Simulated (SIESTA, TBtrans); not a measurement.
# Green-function transport: 1 layer of Pb in Ca(111), on the host's in-plane sites, first of a series, part 3 of 4

How does the conductance change along a series of junctions, the first being 1 layer of Pb in Ca(111), on the host's in-plane sites? The current runs along the third cell vector; the first and last atoms are layers of the leads.

SIESTA 5.4.2 and TBtrans 5.4.2; LDA, numerical atomic orbitals (SZP), PseudoDojo norm-conserving files converted to PSML; Green functions with half-infinite leads (the session's first sound run).

So far, conductance (G₀): step 4 (T(E) at 0 V, 15 atoms, case layers 1) 0.666; step 6 (2 layers of Pb in Ca(111), on the host's in-plane sites, case …) 0.788; step 8 (3 layers of Pb in Ca(111), on the host's in-plane sites, case …) 0.635.

## Step 9: The junction at zero bias, 18 atoms, case layers 4

This step: LDA, numerical atomic orbitals (SZP), PseudoDojo norm-conserving files converted to PSML; periodic run of the junction (SIESTA 5.4.2).

System of this step: 4 layers of Pb in Ca(111), on the host's in-plane sites. The cell holds 18 atoms: 14 Ca and 4 Pb. Cell: a = 3.903 Å, b = 3.903 Å, c = 54.263 Å, α = 90.0°, β = 90.0°, γ = 60.0°. Regions: left electrode layer, 3 atoms (3 Ca); scattering region, 12 atoms (8 Ca and 4 Pb); right electrode layer, 3 atoms (3 Ca). The structure's axis is c.

Changed here: layers 4.

Input file DEV.fdf:

```
SystemLabel DEV
NumberOfAtoms 18
NumberOfSpecies 2
%block ChemicalSpeciesLabel
  1 20 Ca
  2 82 Pb
%endblock ChemicalSpeciesLabel
LatticeConstant 1.0 Ang
%block LatticeVectors
  3.903229 0.000000 0.000000
  1.951615 3.380296 0.000000
  0.000000 0.000000 54.263138
%endblock LatticeVectors
AtomicCoordinatesFormat Ang
%block AtomicCoordinatesAndAtomicSpecies
  0.000000 0.000000 1.593487 1
  1.951615 1.126765 4.780460 1
  3.903229 2.253531 7.967434 1
  0.000000 0.000000 11.154407 1
  1.951615 1.126765 14.341381 1
  3.903229 2.253531 17.528354 1
  0.000000 0.000000 20.327530 2
  1.951615 1.126765 22.738907 2
  3.903229 2.253531 25.150284 2
  0.000000 0.000000 27.561662 2
  1.951615 1.126765 30.360837 1
  3.903229 2.253531 33.547810 1
  0.000000 0.000000 36.734784 1
  1.951615 1.126765 39.921757 1
  3.903229 2.253531 43.108731 1
  0.000000 0.000000 46.295704 1
  1.951615 1.126765 49.482678 1
  3.903229 2.253531 52.669651 1
%endblock AtomicCoordinatesAndAtomicSpecies
XC.Functional LDA
XC.Authors PW92
PAO.BasisSize SZP
PAO.EnergyShift 0.01 Ry
PAO.SplitNorm 0.15
Mesh.Cutoff 300 Ry
ElectronicTemperature 300 K
Spin non-polarized
MaxSCFIterations 200
SCF.MustConverge true
SCF.DM.Tolerance 0.0001
SCF.H.Tolerance 0.001 eV
SCF.Mixer.Method Pulay
SCF.Mixer.Weight 0.05
SCF.Mixer.History 10
WriteMullikenPop 1
%block kgrid.MonkhorstPack
  8 0 0 0.0
  0 8 0 0.0
  0 0 2 0.0
%endblock kgrid.MonkhorstPack
%block TS.Elecs
  Left
  Right
%endblock TS.Elecs
%block TS.Elec.Left
  HS ELEC.TSHS
  chemical-potential Left
  semi-inf-direction -A3
  electrode-position 1
  bulk true
  Eta 0.0001 eV
  Out-of-core true
  tbt.Out-of-core false
%endblock TS.Elec.Left
%block TS.Elec.Right
  HS ELEC.TSHS
  chemical-potential Right
  semi-inf-direction +A3
  electrode-position end -1
  bulk true
  Eta 0.0001 eV
  Out-of-core true
  tbt.Out-of-core false
%endblock TS.Elec.Right
%block TS.ChemPots
  Left
  Right
%endblock TS.ChemPots
%block TS.ChemPot.Left
  mu V/2
  contour.eq
    begin
      C-Left
      T-Left
    end
%endblock TS.ChemPot.Left
%block TS.Contour.C-Left
  part circle
  from -70.0 eV + V/2 to -10 kT + V/2
  points 40
  method g-legendre
%endblock TS.Contour.C-Left
%block TS.Contour.T-Left
  part tail
  from prev to inf
  points 10
  method g-fermi
%endblock TS.Contour.T-Left
%block TS.ChemPot.Right
  mu -V/2
  contour.eq
    begin
      C-Right
      T-Right
    end
%endblock TS.ChemPot.Right
%block TS.Contour.C-Right
  part circle
  from -70.0 eV - V/2 to -10 kT - V/2
  points 40
  method g-legendre
%endblock TS.Contour.C-Right
%block TS.Contour.T-Right
  part tail
  from prev to inf
  points 10
  method g-fermi
%endblock TS.Contour.T-Right
TS.Elecs.Neglect.Principal true
TS.Contours.Eq.Pole 2.5 eV
%block TS.Contours.nEq
  neq
%endblock TS.Contours.nEq
%block TS.Contour.nEq.neq
  part line
  from -|V|/2 - 5 kT to |V|/2 + 5 kT
  delta 0.02 eV
  method mid-rule
%endblock TS.Contour.nEq.neq
Diag.ParallelOverK true
SaveElectrostaticPotential true
DM.UseSaveDM true
SolutionMethod diagon
TS.HS.Save true
```

Command:

```sh
$ OMP_NUM_THREADS=1 mpirun -n 2 siesta DEV.fdf > s3.scf0.out
```

Log:

```text
[...]
initatomlists: Number of atoms, orbitals, and projectors:     18   168   324
siesta: k-grid: Number of k-points = 77
Attempting to read DM from file... Failed...
InitMesh: MESH = 36 x 36 x 576 = 746496
[...]
iscf     Eharris(eV)        E_KS(eV)     FreeEng(eV)     dDmax    Ef(eV) dHmax(eV)
[...]
scf:   22   -22356.656946   -22356.656959   -22356.680571  0.000229 -3.197077  0.032278
   scf:   23   -22356.656911   -22356.656951   -22356.680576  0.000093 -3.197090  0.023344
   scf:   24   -22356.656973   -22356.656965   -22356.680582  0.000042 -3.197108  0.001045
   scf:   25   -22356.656965   -22356.656965   -22356.680582  0.000007 -3.197117  0.000624
[...]
SCF Convergence by DM+H criterion
max |DM_out - DM_in|         :     0.0000072137
max |H_out - H_in|      (eV) :     0.0006239942
SCF cycle converged after 25 iterations
siesta:         Total =  -22356.656965
siesta:         Fermi =      -3.197117
Job completed
```

Elapsed: 51 s, on 2 MPI ranks of Arm Neoverse V1, shared host; peak memory 0.59 GiB.

Counted from each run's Fermi level, the end layer's on-site energies lie 0.0011 eV from those of the bulk electrode, a small step on average.

## Step 10: Transmission at zero bias, 18 atoms, case layers 4

This step: LDA, numerical atomic orbitals (SZP), PseudoDojo norm-conserving files converted to PSML; Hamiltonian of the periodic cell between leads' self-energies (TBtrans 5.4.2).

Input file TBT.fdf:

```
TS.Voltage 0 eV
TBT.HS DEV.TSHS
%block TBT.k
  14 0 0 0.0
  0 14 0 0.0
  0 0 1 0.0
%endblock TBT.k
%block TBT.Contour.line
  from -1.02 eV to 1.02 eV
  delta 0.04 eV
  method mid-rule
%endblock TBT.Contour.line
TBT.T.Bulk true
TBT.DOS.Gf true
TBT.T.Eig 0
TBT.Elecs.Eta 0.0001 eV
%include DEV.fdf
```

Command:

```sh
$ OMP_NUM_THREADS=1 mpirun -n 2 tbtrans TBT.fdf > s3.tbt0.out
```

Log:

```text
[set-up: chosen lines alone; mixer, timer, moment and ruler lines and repeats of a warning are left out throughout]
                           *  WELCOME TO TBtrans  *
reinit: Reading from file TBT.fdf
reinit: System Label: DEV
tbt: Number of transport k-points = 100
tbt: Electronic temperature (reference)             =  300.0000 K
tbt: No applied bias
tbt:           >> Electrodes <<
tbt: >> Left
tbt:   Chemical shift                               =    0.000000 eV
tbt:   Electronic temperature                       =  300.000000 K
[...]
tbt:   Electronic temperature                       =  300.000000 K
tbt:   Electrode self-energy imaginary Eta          =  0.1000E-03 eV
ts:              >> TBtrans contour <<
 Left principal cell is perfect!
 Right principal cell is perfect!
Region (12): [A]-device
  [ 4 -- 15 ]
  [ 1 -- 3 ]
  [ 4 -- 5 ]
  [ 16 -- 18 ]
  [ 14 -- 15 ]
Region (6): [TRI] device region
tbt: [memory] sum of electrode and sparse: 1.430 MB
tbt: Estimated file size of DEV.TBT.nc: 3.334 MB
[...]
Currents (ensure entire Fermi function window):
Left -> Right, V [V] / I [A]:  0.00000     V /  0.00000     A
Left -> Right, V [V] / P [W]:  0.00000     V /  0.00000     W
```

The job ended after 10 s (2 MPI ranks; peak memory 0.19 GiB).

One spin. Table of transmission by energy, zero at the Fermi level:

energy (eV), transmission and a bar from the least value:
```
   -1.000      0.588 #######
   -0.920      0.530 
   -0.880      0.574 #####
   -0.800      0.549 ##
   -0.720      0.576 ######
   -0.640      0.637 #############
   -0.600      0.684 ###################
   -0.520      0.666 #################
   -0.440      0.674 ##################
   -0.360      0.655 ###############
   -0.320      0.630 ############
   -0.240      0.664 ################
   -0.160      0.665 #################
   -0.120      0.661 ################
   -0.040      0.666 #################
    0.000      0.763 #############################
    0.040      0.725 ########################
    0.080      0.764 #############################
    0.120      0.747 ###########################
    0.160      0.678 ##################
    0.240      0.644 ##############
    0.320      0.617 ###########
    0.360      0.589 #######
    0.440      0.665 #################
    0.520      0.690 ####################
    0.600      0.729 ########################
    0.640      0.734 #########################
    0.720      0.702 #####################
    0.800      0.746 ###########################
    0.880      0.763 #############################
    0.920      0.774 ##############################
    1.000      0.728 ########################
```

The conductance is 0.722 G0, 8.5 % over that of the case layers 1. Per area that is a resistance of 0.00236 Ω µm², or 0.960 fΩ m² once the contact resistance of the lead's 1.218 channels (thermal mean) is taken off.

## Step 11: Self-consistent junction, 0 V, 18 atoms, case layers 5

This step: LDA, numerical atomic orbitals (SZP), PseudoDojo norm-conserving files converted to PSML; periodic run of the junction (SIESTA 5.4.2).

System of this step: 5 layers of Pb in Ca(111), on the host's in-plane sites. The cell holds 18 atoms: 13 Ca and 5 Pb. Cell: a = 3.903 Å, b = 3.903 Å, c = 53.488 Å, α = 90.0°, β = 90.0°, γ = 60.0°. Regions: left electrode layer, 3 atoms (3 Ca); scattering region, 12 atoms (7 Ca and 5 Pb); right electrode layer, 3 atoms (3 Ca). The structure's axis is c.

Changed here: layers 5.

Changes to DEV.fdf since step 9:

```diff
@@ -11,3 +11,3 @@
   1.951615 3.380296 0.000000
-  0.000000 0.000000 54.263138
+  0.000000 0.000000 53.487542
 %endblock LatticeVectors
@@ -25,10 +25,10 @@
   0.000000 0.000000 27.561662 2
-  1.951615 1.126765 30.360837 1
-  3.903229 2.253531 33.547810 1
-  0.000000 0.000000 36.734784 1
-  1.951615 1.126765 39.921757 1
-  3.903229 2.253531 43.108731 1
-  0.000000 0.000000 46.295704 1
-  1.951615 1.126765 49.482678 1
-  3.903229 2.253531 52.669651 1
+  1.951615 1.126765 29.973039 2
+  3.903229 2.253531 32.772214 1
+  0.000000 0.000000 35.959188 1
+  1.951615 1.126765 39.146161 1
+  3.903229 2.253531 42.333135 1
+  0.000000 0.000000 45.520108 1
+  1.951615 1.126765 48.707082 1
+  3.903229 2.253531 51.894055 1
 %endblock AtomicCoordinatesAndAtomicSpecies
```

Command:

```sh
$ OMP_NUM_THREADS=1 mpirun -n 2 siesta DEV.fdf > s4.scf0.out
```

Log:

```text
[...]
initatomlists: Number of atoms, orbitals, and projectors:     18   174   324
siesta: k-grid: Number of k-points = 77
Attempting to read DM from file... Failed...
InitMesh: MESH = 36 x 36 x 576 = 746496
[...]
iscf     Eharris(eV)        E_KS(eV)     FreeEng(eV)     dDmax    Ef(eV) dHmax(eV)
[...]
scf:   21   -23216.580904   -23216.580902   -23216.601631  0.000046 -3.215306  0.002630
   scf:   22   -23216.580909   -23216.580906   -23216.601632  0.000082 -3.215324  0.001814
   scf:   23   -23216.580906   -23216.580906   -23216.601632  0.000020 -3.215330  0.001173
   scf:   24   -23216.580906   -23216.580906   -23216.601632  0.000055 -3.215367  0.000979
[...]
SCF Convergence by DM+H criterion
max |DM_out - DM_in|         :     0.0000545789
max |H_out - H_in|      (eV) :     0.0009786443
SCF cycle converged after 24 iterations
siesta:         Total =  -23216.580906
siesta:         Fermi =      -3.215367
Job completed
```

Run time: 53 s. Hardware: 2 MPI ranks; peak memory 0.6 GiB.

Counted from each run's Fermi level, the end layer's on-site energies lie 8.5e-4 eV from those of the bulk electrode, a small step on average.

## Step 12: Transmission at zero bias, 18 atoms, case layers 5

This step: LDA, numerical atomic orbitals (SZP), PseudoDojo norm-conserving files converted to PSML; Hamiltonian of the periodic cell between leads' self-energies (TBtrans 5.4.2).

TBT.fdf is that of step 10.

Command:

```sh
$ OMP_NUM_THREADS=1 mpirun -n 2 tbtrans TBT.fdf > s4.tbt0.out
```

Log:

```text
[set-up: chosen lines alone; mixer, timer, moment and ruler lines and repeats of a warning are left out throughout]
                           *  WELCOME TO TBtrans  *
reinit: Reading from file TBT.fdf
reinit: System Label: DEV
tbt: Number of transport k-points = 100
tbt: Electronic temperature (reference)             =  300.0000 K
tbt: No applied bias
tbt:           >> Electrodes <<
tbt: >> Left
tbt:   Chemical shift                               =    0.000000 eV
tbt:   Electronic temperature                       =  300.000000 K
[...]
tbt:   Electronic temperature                       =  300.000000 K
tbt:   Electrode self-energy imaginary Eta          =  0.1000E-03 eV
ts:              >> TBtrans contour <<
 Left principal cell is perfect!
 Right principal cell is perfect!
Region (12): [A]-device
  [ 4 -- 15 ]
  [ 1 -- 3 ]
  [ 4 -- 5 ]
  [ 16 -- 18 ]
  [ 14 -- 15 ]
Region (6): [TRI] device region
tbt: [memory] sum of electrode and sparse: 1.585 MB
tbt: Estimated file size of DEV.TBT.nc: 3.451 MB
[...]
Currents (ensure entire Fermi function window):
Left -> Right, V [V] / I [A]:  0.00000     V /  0.00000     A
Left -> Right, V [V] / P [W]:  0.00000     V /  0.00000     W
```

Wall time 11 s (2 MPI ranks); peak memory 0.2 GiB.

One spin. Table of transmission by energy, zero at the Fermi level:

| energy (eV) | transmission |
| --- | --- |
| -1.000 | 0.642 |
| -0.960 | 0.667 |
| -0.920 | 0.612 |
| -0.880 | 0.657 |
| -0.800 | 0.596 |
| -0.720 | 0.603 |
| -0.640 | 0.562 |
| -0.600 | 0.513 |
| -0.520 | 0.517 |
| -0.440 | 0.534 |
| -0.360 | 0.574 |
| -0.320 | 0.594 |
| -0.240 | 0.585 |
| -0.160 | 0.609 |
| -0.120 | 0.606 |
| -0.040 | 0.622 |
| 0.000 | 0.681 |
| 0.040 | 0.707 |
| 0.120 | 0.805 |
| 0.160 | 0.737 |
| 0.240 | 0.732 |
| 0.280 | 0.779 |
| 0.320 | 0.750 |
| 0.360 | 0.735 |
| 0.440 | 0.691 |
| 0.520 | 0.758 |
| 0.600 | 0.745 |
| 0.640 | 0.749 |
| 0.720 | 0.752 |
| 0.800 | 0.786 |
| 0.880 | 0.789 |
| 0.920 | 0.842 |
| 1.000 | 0.798 |

The conductance is 0.675 G0, 1.4 % over that of the case layers 1. Per area that is a resistance of 0.00252 Ω µm², or 1.12 fΩ m² once the contact resistance of the lead's 1.218 channels (thermal mean) is taken off.

## Step 13: Self-consistent junction, 0 V, 18 atoms, case layers 6

This step: LDA, numerical atomic orbitals (SZP), PseudoDojo norm-conserving files converted to PSML; periodic run of the junction (SIESTA 5.4.2).

System of this step: 6 layers of Pb in Ca(111), on the host's in-plane sites. The cell holds 18 atoms: 12 Ca and 6 Pb. Its edges and angles: a = 3.903 Å, b = 3.903 Å, c = 52.712 Å, α = 90.0°, β = 90.0°, γ = 60.0°. Regions: left electrode layer, 3 atoms (3 Ca); scattering region, 12 atoms (6 Ca and 6 Pb); right electrode layer, 3 atoms (3 Ca). The structure's axis is c.

Changed here: layers 6.

Changes to DEV.fdf since step 11:

```diff
@@ -11,3 +11,3 @@
   1.951615 3.380296 0.000000
-  0.000000 0.000000 53.487542
+  0.000000 0.000000 52.711946
 %endblock LatticeVectors
@@ -26,9 +26,9 @@
   1.951615 1.126765 29.973039 2
-  3.903229 2.253531 32.772214 1
-  0.000000 0.000000 35.959188 1
-  1.951615 1.126765 39.146161 1
-  3.903229 2.253531 42.333135 1
-  0.000000 0.000000 45.520108 1
-  1.951615 1.126765 48.707082 1
-  3.903229 2.253531 51.894055 1
+  3.903229 2.253531 32.384416 2
+  0.000000 0.000000 35.183592 1
+  1.951615 1.126765 38.370565 1
+  3.903229 2.253531 41.557539 1
+  0.000000 0.000000 44.744512 1
+  1.951615 1.126765 47.931486 1
+  3.903229 2.253531 51.118459 1
 %endblock AtomicCoordinatesAndAtomicSpecies
```

Command:

```sh
$ OMP_NUM_THREADS=1 mpirun -n 2 siesta DEV.fdf > s5.scf0.out
```

Log:

```text
[...]
initatomlists: Number of atoms, orbitals, and projectors:     18   180   324
siesta: k-grid: Number of k-points = 77
Attempting to read DM from file... Failed...
InitMesh: MESH = 36 x 36 x 576 = 746496
[...]
iscf     Eharris(eV)        E_KS(eV)     FreeEng(eV)     dDmax    Ef(eV) dHmax(eV)
[...]
scf:   23   -24076.446912   -24076.446921   -24076.476834  0.000211 -3.224833  0.003011
   scf:   24   -24076.446916   -24076.446919   -24076.476834  0.000053 -3.224831  0.002659
   scf:   25   -24076.446919   -24076.446919   -24076.476835  0.000037 -3.224847  0.001230
   scf:   26   -24076.446920   -24076.446920   -24076.476835  0.000011 -3.224872  0.000868
[...]
SCF Convergence by DM+H criterion
max |DM_out - DM_in|         :     0.0000108641
max |H_out - H_in|      (eV) :     0.0008677593
SCF cycle converged after 26 iterations
siesta:         Total =  -24076.446920
siesta:         Fermi =      -3.224872
Job completed
```

Elapsed: 61 s, on 2 MPI ranks; peak memory 0.62 GiB.

Counted from each run's Fermi level, the end layer's on-site energies lie 0.0062 eV from those of the bulk electrode, a small step on average.

## Step 14: Transmission at zero bias, 18 atoms, case layers 6

This step: LDA, numerical atomic orbitals (SZP), PseudoDojo norm-conserving files converted to PSML; Hamiltonian of the periodic cell between leads' self-energies (TBtrans 5.4.2).

TBT.fdf is that of step 12.

Command:

```sh
$ OMP_NUM_THREADS=1 mpirun -n 2 tbtrans TBT.fdf > s5.tbt0.out
```

Log:

```text
[set-up: chosen lines alone; mixer, timer, moment and ruler lines and repeats of a warning are left out throughout]
                           *  WELCOME TO TBtrans  *
reinit: Reading from file TBT.fdf
reinit: System Label: DEV
tbt: Number of transport k-points = 100
tbt: Electronic temperature (reference)             =  300.0000 K
tbt: No applied bias
tbt:           >> Electrodes <<
tbt: >> Left
tbt:   Chemical shift                               =    0.000000 eV
tbt:   Electronic temperature                       =  300.000000 K
[...]
tbt:   Electronic temperature                       =  300.000000 K
tbt:   Electrode self-energy imaginary Eta          =  0.1000E-03 eV
ts:              >> TBtrans contour <<
 Left principal cell is perfect!
 Right principal cell is perfect!
Region (12): [A]-device
  [ 4 -- 15 ]
  [ 1 -- 3 ]
  [ 4 -- 5 ]
  [ 16 -- 18 ]
  [ 14 -- 15 ]
Region (6): [TRI] device region
tbt: [memory] sum of electrode and sparse: 1.740 MB
tbt: Estimated file size of DEV.TBT.nc: 3.567 MB
[...]
Currents (ensure entire Fermi function window):
Left -> Right, V [V] / I [A]:  0.00000     V /  0.00000     A
Left -> Right, V [V] / P [W]:  0.00000     V /  0.00000     W
```

Wall time 11 s (2 MPI ranks); peak memory 0.2 GiB.

One spin. Table of transmission by energy, zero at the Fermi level:

| energy (eV) | transmission |
| --- | --- |
| -1.000 | 0.503 |
| -0.960 | 0.500 |
| -0.880 | 0.534 |
| -0.840 | 0.539 |
| -0.800 | 0.534 |
| -0.720 | 0.581 |
| -0.680 | 0.621 |
| -0.640 | 0.652 |
| -0.560 | 0.668 |
| -0.520 | 0.676 |
| -0.440 | 0.712 |
| -0.400 | 0.696 |
| -0.360 | 0.635 |
| -0.280 | 0.663 |
| -0.240 | 0.676 |
| -0.200 | 0.694 |
| -0.120 | 0.705 |
| -0.080 | 0.684 |
| -0.040 | 0.687 |
| 0.000 | 0.708 |
| 0.040 | 0.716 |
| 0.080 | 0.715 |
| 0.120 | 0.716 |
| 0.200 | 0.675 |
| 0.240 | 0.682 |
| 0.280 | 0.679 |
| 0.360 | 0.615 |
| 0.400 | 0.631 |
| 0.440 | 0.655 |
| 0.520 | 0.699 |
| 0.560 | 0.762 |
| 0.640 | 0.871 |
| 0.680 | 0.850 |
| 0.720 | 0.833 |
| 0.800 | 0.878 |
| 0.840 | 0.885 |
| 0.880 | 0.856 |
| 0.960 | 0.795 |
| 1.000 | 0.773 |

The conductance is 0.704 G0, 5.7 % over that of the case layers 1. Per area that is a resistance of 0.00242 Ω µm², or 1.02 fΩ m² once the contact resistance of the lead's 1.218 channels (thermal mean) is taken off.

## Step 15: Trend over the series

This step: conductance over a series of junctions (SIESTA post-processed).

The members are gathered to read the trend.

Conductance against layers:

```csv
layers,"conductance (G0 = 2e²/h, a cell)"
1.00,0.666
2.00,0.788
3.00,0.635
4.00,0.722
5.00,0.675
6.00,0.704
```

[end of part 3 of 4]

[Logs are printed without paths, hosts, clocks, repeated set-up lines and the standing remarks that a program may print on its own settings, such as how far it seeks lower states.]

[Hosts, paths, dates, database ids (printed as entryN), source tags and the programs' standing remarks are cut or masked in the printed files.]

[The hand estimate by Mott's formula is printed only where it lies within 25 % of the full integral.]
